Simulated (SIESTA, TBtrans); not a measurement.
# 1,4-butanedithiolate between adatoms on two Pt(111) faces, 3 x 3 cell: electron transport, part 2 of 3

A study of how the conductance of 1,4-butanedithiolate between adatoms on two Pt(111) faces, 3 x 3 cell changes with the level of theory. The current runs along the third cell vector; the first and last atoms are layers of the leads.

SIESTA 5.4.2 and TBtrans 5.4.2; PBE, numerical atomic orbitals (DZP), PseudoDojo norm-conserving files converted to PSML; other levels are named step by step (the session's first sound run).

So far. Step 2 (Bulk run of the lead): SIESTA lists orbital radii in bohr. The longest on the lead's atoms, 6.39 bohr, is 3.38 Å, so two such orbitals overlap up to 6.77 Å; the nearest atoms of layers two apart are 9.31 Å apart. The projectors of the pseudopotentials let the Hamiltonian reach a little farther than the overlap.

## (3) The junction at zero bias, case PBE, DZP

This step: PBE, numerical atomic orbitals (DZP), PseudoDojo norm-conserving files converted to PSML; periodic run of the junction (SIESTA 5.4.2).

The junction runs as a periodic cell, and its Hamiltonian is saved for the transmission.

DEV.fdf

```
SystemLabel DEV
NumberOfAtoms 88
NumberOfSpecies 4
%block ChemicalSpeciesLabel
  1 78 Pt
  2 16 S
  3 1 H
  4 6 C
%endblock ChemicalSpeciesLabel
LatticeConstant 1.0 Ang
%block LatticeVectors
  8.421642 0.000000 0.000000
  4.210821 7.293356 0.000000
  0.000000 0.000000 30.273431
%endblock LatticeVectors
AtomicCoordinatesFormat Ang
%block AtomicCoordinatesAndAtomicSpecies
  0.000000 0.000000 1.146040 1
  1.403607 2.431119 1.146040 1
  2.807214 4.862237 1.146040 1
  2.807214 0.000000 1.146040 1
  4.210821 2.431119 1.146040 1
  5.614428 4.862237 1.146040 1
  5.614428 0.000000 1.146040 1
  7.018035 2.431119 1.146040 1
  8.421642 4.862237 1.146040 1
  1.403607 0.810373 3.438121 1
  2.807214 3.241491 3.438121 1
  4.210821 5.672610 3.438121 1
  4.210821 0.810373 3.438121 1
  5.614428 3.241491 3.438121 1
  7.018035 5.672610 3.438121 1
  7.018035 0.810373 3.438121 1
  8.421642 3.241491 3.438121 1
  9.825249 5.672610 3.438121 1
  2.807214 1.620746 5.730201 1
  4.210821 4.051864 5.730201 1
  5.614428 6.482983 5.730201 1
  5.614428 1.620746 5.730201 1
  7.018035 4.051864 5.730201 1
  8.421642 6.482983 5.730201 1
  8.421642 1.620746 5.730201 1
  9.825249 4.051864 5.730201 1
  11.228856 6.482983 5.730201 1
  4.210821 2.431119 7.793074 1
  3.585436 1.207972 9.699700 2
  2.502333 2.708920 11.226019 3
  3.140454 1.827784 11.346829 4
  4.975092 2.942671 11.621252 3
  2.558942 1.055127 11.859710 3
  4.393549 2.174336 12.146328 4
  5.034139 1.288826 12.245350 3
  3.387506 3.573427 13.443919 3
  4.028096 2.687916 13.542940 4
  5.862707 3.807118 13.829568 3
  3.446549 1.919582 14.068014 3
  5.281189 3.034463 14.342443 4
  5.919308 2.153325 14.463252 3
  4.836202 3.654272 15.989573 2
  4.210821 2.431119 17.896196 1
  1.403607 0.810373 19.959069 1
  2.807214 3.241491 19.959069 1
  4.210821 5.672610 19.959069 1
  4.210821 0.810373 19.959069 1
  5.614428 3.241491 19.959069 1
  7.018035 5.672610 19.959069 1
  7.018035 0.810373 19.959069 1
  8.421642 3.241491 19.959069 1
  9.825249 5.672610 19.959069 1
  2.807214 1.620746 22.251149 1
  4.210821 4.051864 22.251149 1
  5.614428 6.482983 22.251149 1
  5.614428 1.620746 22.251149 1
  7.018035 4.051864 22.251149 1
  8.421642 6.482983 22.251149 1
  8.421642 1.620746 22.251149 1
  9.825249 4.051864 22.251149 1
  11.228856 6.482983 22.251149 1
  0.000000 0.000000 24.543230 1
  1.403607 2.431119 24.543230 1
  2.807214 4.862237 24.543230 1
  2.807214 0.000000 24.543230 1
  4.210821 2.431119 24.543230 1
  5.614428 4.862237 24.543230 1
  5.614428 0.000000 24.543230 1
  7.018035 2.431119 24.543230 1
  8.421642 4.862237 24.543230 1
  1.403607 0.810373 26.835310 1
  2.807214 3.241491 26.835310 1
  4.210821 5.672610 26.835310 1
  4.210821 0.810373 26.835310 1
  5.614428 3.241491 26.835310 1
  7.018035 5.672610 26.835310 1
  7.018035 0.810373 26.835310 1
  8.421642 3.241491 26.835310 1
  9.825249 5.672610 26.835310 1
  2.807214 1.620746 29.127391 1
  4.210821 4.051864 29.127391 1
  5.614428 6.482983 29.127391 1
  5.614428 1.620746 29.127391 1
  7.018035 4.051864 29.127391 1
  8.421642 6.482983 29.127391 1
  8.421642 1.620746 29.127391 1
  9.825249 4.051864 29.127391 1
  11.228856 6.482983 29.127391 1
%endblock AtomicCoordinatesAndAtomicSpecies
XC.Functional GGA
XC.Authors PBE
PAO.BasisSize DZP
PAO.EnergyShift 0.01 Ry
PAO.SplitNorm 0.15
Mesh.Cutoff 300 Ry
ElectronicTemperature 300 K
Spin non-polarized
MaxSCFIterations 200
SCF.MustConverge true
SCF.DM.Tolerance 0.0001
SCF.H.Tolerance 0.001 eV
SCF.Mixer.Method Pulay
SCF.Mixer.Weight 0.05
SCF.Mixer.History 10
WriteMullikenPop 1
%block kgrid.MonkhorstPack
  4 0 0 0.0
  0 4 0 0.0
  0 0 2 0.0
%endblock kgrid.MonkhorstPack
%block TS.Elecs
  Left
  Right
%endblock TS.Elecs
%block TS.Elec.Left
  HS ELEC.TSHS
  chemical-potential Left
  semi-inf-direction -A3
  electrode-position 1
  bulk false
  Eta 0.0001 eV
  Out-of-core true
  tbt.Out-of-core false
%endblock TS.Elec.Left
%block TS.Elec.Right
  HS ELEC.TSHS
  chemical-potential Right
  semi-inf-direction +A3
  electrode-position end -1
  bulk false
  Eta 0.0001 eV
  Out-of-core true
  tbt.Out-of-core false
%endblock TS.Elec.Right
%block TS.ChemPots
  Left
  Right
%endblock TS.ChemPots
%block TS.ChemPot.Left
  mu V/2
  contour.eq
    begin
      C-Left
      T-Left
    end
%endblock TS.ChemPot.Left
%block TS.Contour.C-Left
  part circle
  from -120.0 eV + V/2 to -10 kT + V/2
  points 40
  method g-legendre
%endblock TS.Contour.C-Left
%block TS.Contour.T-Left
  part tail
  from prev to inf
  points 10
  method g-fermi
%endblock TS.Contour.T-Left
%block TS.ChemPot.Right
  mu -V/2
  contour.eq
    begin
      C-Right
      T-Right
    end
%endblock TS.ChemPot.Right
%block TS.Contour.C-Right
  part circle
  from -120.0 eV - V/2 to -10 kT - V/2
  points 40
  method g-legendre
%endblock TS.Contour.C-Right
%block TS.Contour.T-Right
  part tail
  from prev to inf
  points 10
  method g-fermi
%endblock TS.Contour.T-Right
TS.Elecs.Neglect.Principal true
TS.Contours.Eq.Pole 2.5 eV
%block TS.Contours.nEq
  neq
%endblock TS.Contours.nEq
%block TS.Contour.nEq.neq
  part line
  from -|V|/2 - 5 kT to |V|/2 + 5 kT
  delta 0.02 eV
  method mid-rule
%endblock TS.Contour.nEq.neq
SaveElectrostaticPotential true
DM.UseSaveDM true
SolutionMethod diagon
TS.HS.Save true
```

On the command line:

```
OMP_NUM_THREADS=1 mpirun -n 4 siesta DEV.fdf > dzp.scf0.out
```

The log of the run:

```text
[set-up: chosen lines alone; mixer, timer, moment and ruler lines and repeats of a warning are left out throughout]
                           *  WELCOME TO SIESTA  *
reinit: Reading from file DEV.fdf
reinit: System Label: DEV
Semicore shell(s) with  8 electrons included in the valence for Pt
# WARNING: This information might be incomplete!
siesta: System type = bulk
initatomlists: Number of atoms, orbitals, and projectors:     88  1524  2476
redata: Spin configuration                          = none
redata: Mesh Cutoff                                 =   300.0000 Ry
redata: Max. number of SCF Iter                     =      200
Total number of electrons:  1368.000000
siesta: k-grid: Number of k-points = 23
Attempting to read DM from file... Failed...
InitMesh: MESH = 80 x 80 x 320 = 2048000
InitMesh: Mesh cutoff (required, used) =   300.000   308.801 Ry
[...]
iscf     Eharris(eV)        E_KS(eV)     FreeEng(eV)     dDmax    Ef(eV) dHmax(eV)
   scf:    1  -261097.484621  -263186.356353  -263186.626315  1.771764  0.295364 96.540227
   scf:    2  -228069.116237  -253802.479369  -253802.602263  1.927064 -0.985236297.571690
   scf:    3  -259349.150751  -263728.669226  -263728.947258  1.784624 -0.739840 72.190978
   scf:    4  -263699.242095  -264055.064846  -264055.308434  0.345515 -1.449204 19.842432
   scf:    5  -264142.913768  -264173.020384  -264173.350618  0.493993 -2.063265 20.581953
   scf:    6  -264164.981541  -264175.990940  -264176.321677  0.056541 -2.084588 18.714630
   scf:    7  -264171.129231  -264187.447804  -264187.781043  0.154078 -2.246265 19.111930
   scf:    8  -264194.732109  -264223.252747  -264223.580543  0.646007 -2.954069 14.862667
   scf:    9  -264189.130894  -264225.286184  -264225.610479  0.833967 -2.795782 10.196459
   scf:   10  -264166.458342  -264227.032846  -264227.380363  0.837786 -3.278776  9.700171
   scf:   11  -264248.085998  -264246.944732  -264247.292198  0.430475 -3.263175  4.210682
   scf:   12  -264242.933452  -264245.681438  -264246.029158  0.078186 -3.249767  6.155422
   scf:   13  -264246.095983  -264248.555158  -264248.905960  0.321526 -3.193943  2.712639
   scf:   14  -264249.044753  -264249.260186  -264249.609528  0.066806 -3.209027  0.550073
   scf:   15  -264249.408057  -264249.349692  -264249.700199  0.012090 -3.196769  0.212995
   scf:   16  -264249.417137  -264249.390319  -264249.742221  0.007142 -3.184894  0.152320
   scf:   17  -264249.373453  -264249.386974  -264249.739289  0.004563 -3.181362  0.325623
   scf:   18  -264249.390311  -264249.394190  -264249.746767  0.003490 -3.178275  0.187116
   scf:   19  -264249.393549  -264249.396619  -264249.749613  0.005752 -3.181674  0.143807
   scf:   20  -264249.398767  -264249.398260  -264249.751630  0.003721 -3.180277  0.074650
   scf:   21  -264249.399782  -264249.399128  -264249.753202  0.002262 -3.180106  0.037306
   scf:   22  -264249.399832  -264249.399574  -264249.754469  0.002305 -3.177429  0.026558
   scf:   23  -264249.399460  -264249.399541  -264249.754723  0.000838 -3.176064  0.020264
   scf:   24  -264249.399588  -264249.399587  -264249.754848  0.000295 -3.174949  0.013545
   scf:   25  -264249.399602  -264249.399595  -264249.754866  0.000168 -3.174907  0.009840
   scf:   26  -264249.399544  -264249.399572  -264249.754887  0.000098 -3.174760  0.006415
   scf:   27  -264249.399585  -264249.399579  -264249.754907  0.000102 -3.174805  0.005837
   scf:   28  -264249.399543  -264249.399563  -264249.754935  0.000162 -3.174811  0.006674
   scf:   29  -264249.399537  -264249.399551  -264249.754946  0.000071 -3.174789  0.003980
   scf:   30  -264249.399527  -264249.399540  -264249.754955  0.000093 -3.174743  0.002988
   scf:   31  -264249.399526  -264249.399533  -264249.754959  0.000043 -3.174707  0.001910
   scf:   32  -264249.399537  -264249.399536  -264249.754961  0.000047 -3.174861  0.002063
   scf:   33  -264249.399511  -264249.399523  -264249.754963  0.000062 -3.174915  0.001157
   scf:   34  -264249.399501  -264249.399512  -264249.754964  0.000042 -3.174949  0.001077
   scf:   35  -264249.399488  -264249.399500  -264249.754965  0.000036 -3.174969  0.000651
SCF Convergence by DM+H criterion
max |DM_out - DM_in|         :     0.0000362339
max |H_out - H_in|      (eV) :     0.0006507717
SCF cycle converged after 35 iterations
[...]
siesta: E_KS(eV) =          -264249.3995
[...]
Max    1.549417    constrained
[...]
[... cut ...]
[...]
siesta: Final energy (eV):
siesta:  Band Struct. =  -44879.323655
siesta:       Kinetic =   75720.577323
siesta:       Hartree =  877831.523019
siesta:         Edftu =       0.000000
siesta:       Eso     =       0.000000
siesta:    Ext. field =       0.000000
siesta:         Exch. =  -45350.207451
siesta:         Corr. =   -2934.941827
siesta:     Bulk bias =       0.000000
siesta:   Exch.-corr. =  -48285.149278
siesta:  Ion-electron =-1841491.974170
siesta:       Ion-ion =  671975.623605
siesta:       Ekinion =       0.000000
siesta: D3 dispersion =       0.000000
siesta:         Total = -264249.399500
siesta:         Fermi =      -3.174969
[...]
WARNING: BASIS_ENTHALPY and BASIS_HARRIS_ENTHALPY files are deprecated. They will be removed in future releases.
[...]
dhscf: Vacuum level (max, mean) =    1.970445    1.505231 eV
[...]
Job completed
Job completed
```

The job ended after 57 min (4 MPI ranks of Arm Neoverse V1, shared host; peak memory 1.9 GiB).

Numbers from this step:

| Item | Value |
| --- | --- |
| free energy | -264249.7550 eV |
| Fermi energy | -3.175 eV |
| orbitals | 1524 |

This run is periodic; the leads' self-energies come in only at the next step. The largest force on an atom between the electrode layers is 1.6 eV/Å, so this geometry lies well off its minimum at this level.

## (4) Transmission at zero bias, case PBE, DZP

This step: PBE, numerical atomic orbitals (DZP), PseudoDojo norm-conserving files converted to PSML; Hamiltonian of the periodic cell between leads' self-energies (TBtrans 5.4.2).

With the Hamiltonian fixed, the transmission follows on an energy grid along the real axis; no further self-consistency is needed.

TBT.fdf

```
TS.Voltage 0 eV
TBT.HS DEV.TSHS
%block TBT.k
  4 0 0 0.0
  0 4 0 0.0
  0 0 1 0.0
%endblock TBT.k
%block TBT.Contour.line
  from -1.02 eV to 1.02 eV
  delta 0.04 eV
  method mid-rule
%endblock TBT.Contour.line
TBT.T.Bulk true
TBT.DOS.Gf true
TBT.T.Eig 3
TBT.Elecs.Eta 0.0001 eV
%include DEV.fdf
```

On the command line:

```
OMP_NUM_THREADS=1 mpirun -n 4 tbtrans TBT.fdf > dzp.tbt0.out
```

The log of the run:

```text
[set-up: chosen lines alone; mixer, timer, moment and ruler lines and repeats of a warning are left out throughout]
                           *  WELCOME TO TBtrans  *
reinit: Reading from file TBT.fdf
reinit: System Label: DEV
tbt: Number of transport k-points = 10
tbt: Electronic temperature (reference)             =  300.0000 K
tbt: No applied bias
tbt:           >> Electrodes <<
tbt: >> Left
tbt:   Chemical shift                               =    0.000000 eV
tbt:   Electronic temperature                       =  300.000000 K
tbt:   Electrode self-energy imaginary Eta          =  0.1000E-03 eV
tbt: >> Right
tbt:   Chemical shift                               =    0.000000 eV
tbt:   Electronic temperature                       =  300.000000 K
tbt:   Electrode self-energy imaginary Eta          =  0.1000E-03 eV
ts:              >> TBtrans contour <<
 Left principal cell is perfect!
 Right principal cell is perfect!
Region (34): [A]-device
  [ 28 -- 61 ]
  [ 1 -- 27 ]
  [ 28 -- 35 ]
  [ 62 -- 88 ]
  [ 43 -- 61 ]
Region (3): [TRI] device region
tbt: [memory] sum of electrode and sparse: 61.414 MB
tbt: Estimated file size of DEV.TBT.nc: 2.991 MB
[...]
Currents (ensure entire Fermi function window):
Left -> Right, V [V] / I [A]:  0.00000     V /  0.00000     A
Left -> Right, V [V] / P [W]:  0.00000     V /  0.00000     W
```

It took 30 min on 4 MPI ranks; peak memory 0.69 GiB.

This step gave:

* transmission at the Fermi level: 0.2233
* open channels of the lead: 16.23
* conductance: 0.2413 G₀
* thermopower: 61.14 μV/K

One spin. The transmission by energy, zero at the Fermi level:

| energy (eV) | transmission |
| --- | --- |
| -1.000 | 0.0739 |
| -0.960 | 0.0741 |
| -0.880 | 0.0689 |
| -0.840 | 0.0734 |
| -0.800 | 0.124 |
| -0.720 | 0.106 |
| -0.680 | 0.116 |
| -0.640 | 0.143 |
| -0.560 | 0.200 |
| -0.520 | 0.236 |
| -0.440 | 0.344 |
| -0.400 | 0.360 |
| -0.360 | 0.463 |
| -0.280 | 0.612 |
| -0.240 | 0.657 |
| -0.200 | 0.686 |
| -0.120 | 0.618 |
| -0.080 | 0.505 |
| -0.040 | 0.292 |
| 0.000 | 0.223 |
| 0.040 | 0.154 |
| 0.080 | 0.137 |
| 0.120 | 0.0975 |
| 0.200 | 0.0518 |
| 0.240 | 0.0525 |
| 0.280 | 0.0316 |
| 0.360 | 0.0115 |
| 0.400 | 0.00819 |
| 0.440 | 0.00599 |
| 0.520 | 0.00377 |
| 0.560 | 0.00393 |
| 0.640 | 0.00283 |
| 0.680 | 0.00233 |
| 0.720 | 0.00194 |
| 0.800 | 0.00135 |
| 0.840 | 0.00118 |
| 0.880 | 0.00105 |
| 0.960 | 8.7e-4 |
| 1.000 | 8.0e-4 |

At the mean Fermi level; k in fractions of b1, b2. Transmission by k:

| k1 | k2 | weight | t |
| --- | --- | --- | --- |
| -0.25 | -8.54e-18 | 0.125 | 0.1223 |
| 0 | 0 | 0.0625 | 0.281 |
| 0.5 | 1.71e-17 | 0.0625 | 0.2687 |
| -0.25 | 0.25 | 0.125 | 0.3695 |
| 0 | 0.25 | 0.125 | 0.1603 |
| 0.25 | 0.25 | 0.125 | 0.1456 |
| 0.5 | 0.25 | 0.125 | 0.1468 |
| -0.25 | 0.5 | 0.125 | 0.3344 |
| 0 | 0.5 | 0.0625 | 0.2277 |
| 0.5 | 0.5 | 0.0625 | 0.238 |

One spin. The open channels of the lead by energy, zero at the Fermi level:

energy (eV), open channels of the lead and a bar from the least value:
```
   -1.000       16.8 ##########################
   -0.920       15.7 #######################
   -0.800       14.6 #####################
   -0.720       13.9 ###################
   -0.600       14.6 #####################
   -0.520       13.9 ###################
   -0.440       16.8 ##########################
   -0.320       17.2 ###########################
   -0.240       17.6 ############################
   -0.160       18.5 ##############################
   -0.040       16.6 ##########################
    0.000       16.2 #########################
    0.040       13.2 ##################
    0.160       11.1 ############
    0.240        9.2 ########
    0.320        7.7 ####
    0.440        9.0 ########
    0.520        7.7 ####
    0.600        6.9 ###
    0.720        6.2 #
    0.800        5.8 
    0.920        5.8 
    1.000        5.8
```

The eigenchannel transmission by energy, zero at the Fermi level:

| energy (eV) | channel 1 | channel 2 |
| --- | --- | --- |
| -1.000 | 0.0737 | 1.8e-4 |
| -0.960 | 0.0740 | 1.7e-4 |
| -0.880 | 0.0687 | 1.7e-4 |
| -0.840 | 0.0732 | 1.7e-4 |
| -0.800 | 0.124 | 4.0e-4 |
| -0.720 | 0.106 | 2.4e-4 |
| -0.680 | 0.116 | 2.5e-4 |
| -0.640 | 0.143 | 2.3e-4 |
| -0.560 | 0.200 | 1.7e-4 |
| -0.520 | 0.236 | 1.6e-4 |
| -0.440 | 0.344 | 1.9e-4 |
| -0.400 | 0.360 | 1.8e-4 |
| -0.360 | 0.463 | 1.6e-4 |
| -0.280 | 0.612 | 1.2e-4 |
| -0.240 | 0.657 | 1.1e-4 |
| -0.200 | 0.686 | 1.2e-4 |
| -0.120 | 0.618 | 1.6e-4 |
| -0.080 | 0.505 | 1.8e-4 |
| -0.040 | 0.292 | 1.7e-4 |
| 0.000 | 0.223 | 1.6e-4 |
| 0.040 | 0.154 | 1.8e-4 |
| 0.080 | 0.137 | 1.7e-4 |
| 0.120 | 0.0973 | 1.8e-4 |
| 0.200 | 0.0516 | 1.6e-4 |
| 0.240 | 0.0523 | 1.6e-4 |
| 0.280 | 0.0315 | 1.2e-4 |
| 0.360 | 0.0114 | 7.3e-5 |
| 0.400 | 0.00813 | 6.1e-5 |
| 0.440 | 0.00594 | 4.1e-5 |
| 0.520 | 0.00373 | 4.0e-5 |
| 0.560 | 0.00389 | 3.4e-5 |
| 0.640 | 0.00281 | 2.3e-5 |
| 0.680 | 0.00231 | 2.0e-5 |
| 0.720 | 0.00192 | 1.8e-5 |
| 0.800 | 0.00133 | 1.5e-5 |
| 0.840 | 0.00117 | 1.4e-5 |
| 0.880 | 0.00104 | 1.4e-5 |
| 0.960 | 8.5e-4 | 1.3e-5 |
| 1.000 | 7.9e-4 | 1.3e-5 |

The conductance is 0.241 G0. At the Fermi level one eigenchannel carries it, with T = 0.22 (means over the transverse mesh). The thermopower is positive, since T(E) falls through the Fermi level. By hand: With G0 = 2e²/h = 77.48 µS, G = 0.241 × 77.48 µS = 18.7 µS, a resistance of 53.5 kΩ a cell. Mott's formula S = −(π²k²T/3e) d ln T/dE has the factor 7.33 µV/K × eV at 300 K; T(−0.05 eV) = 0.3457 and T(+0.05 eV) = 0.1497 give a slope of -8.37 per eV and S ≈ 61.3 µV/K, against 61.1 from the full integral.

(Continued in part 3 of 3.)

[Logs are printed without paths, hosts, clocks, repeated set-up lines and the standing remarks that a program may print on its own settings, such as how far it seeks lower states.]

[Hosts, paths, dates, database ids (printed as entryN), source tags and the programs' standing remarks are cut or masked in the printed files.]

[The hand estimate by Mott's formula is printed only where it lies within 25 % of the full integral.]
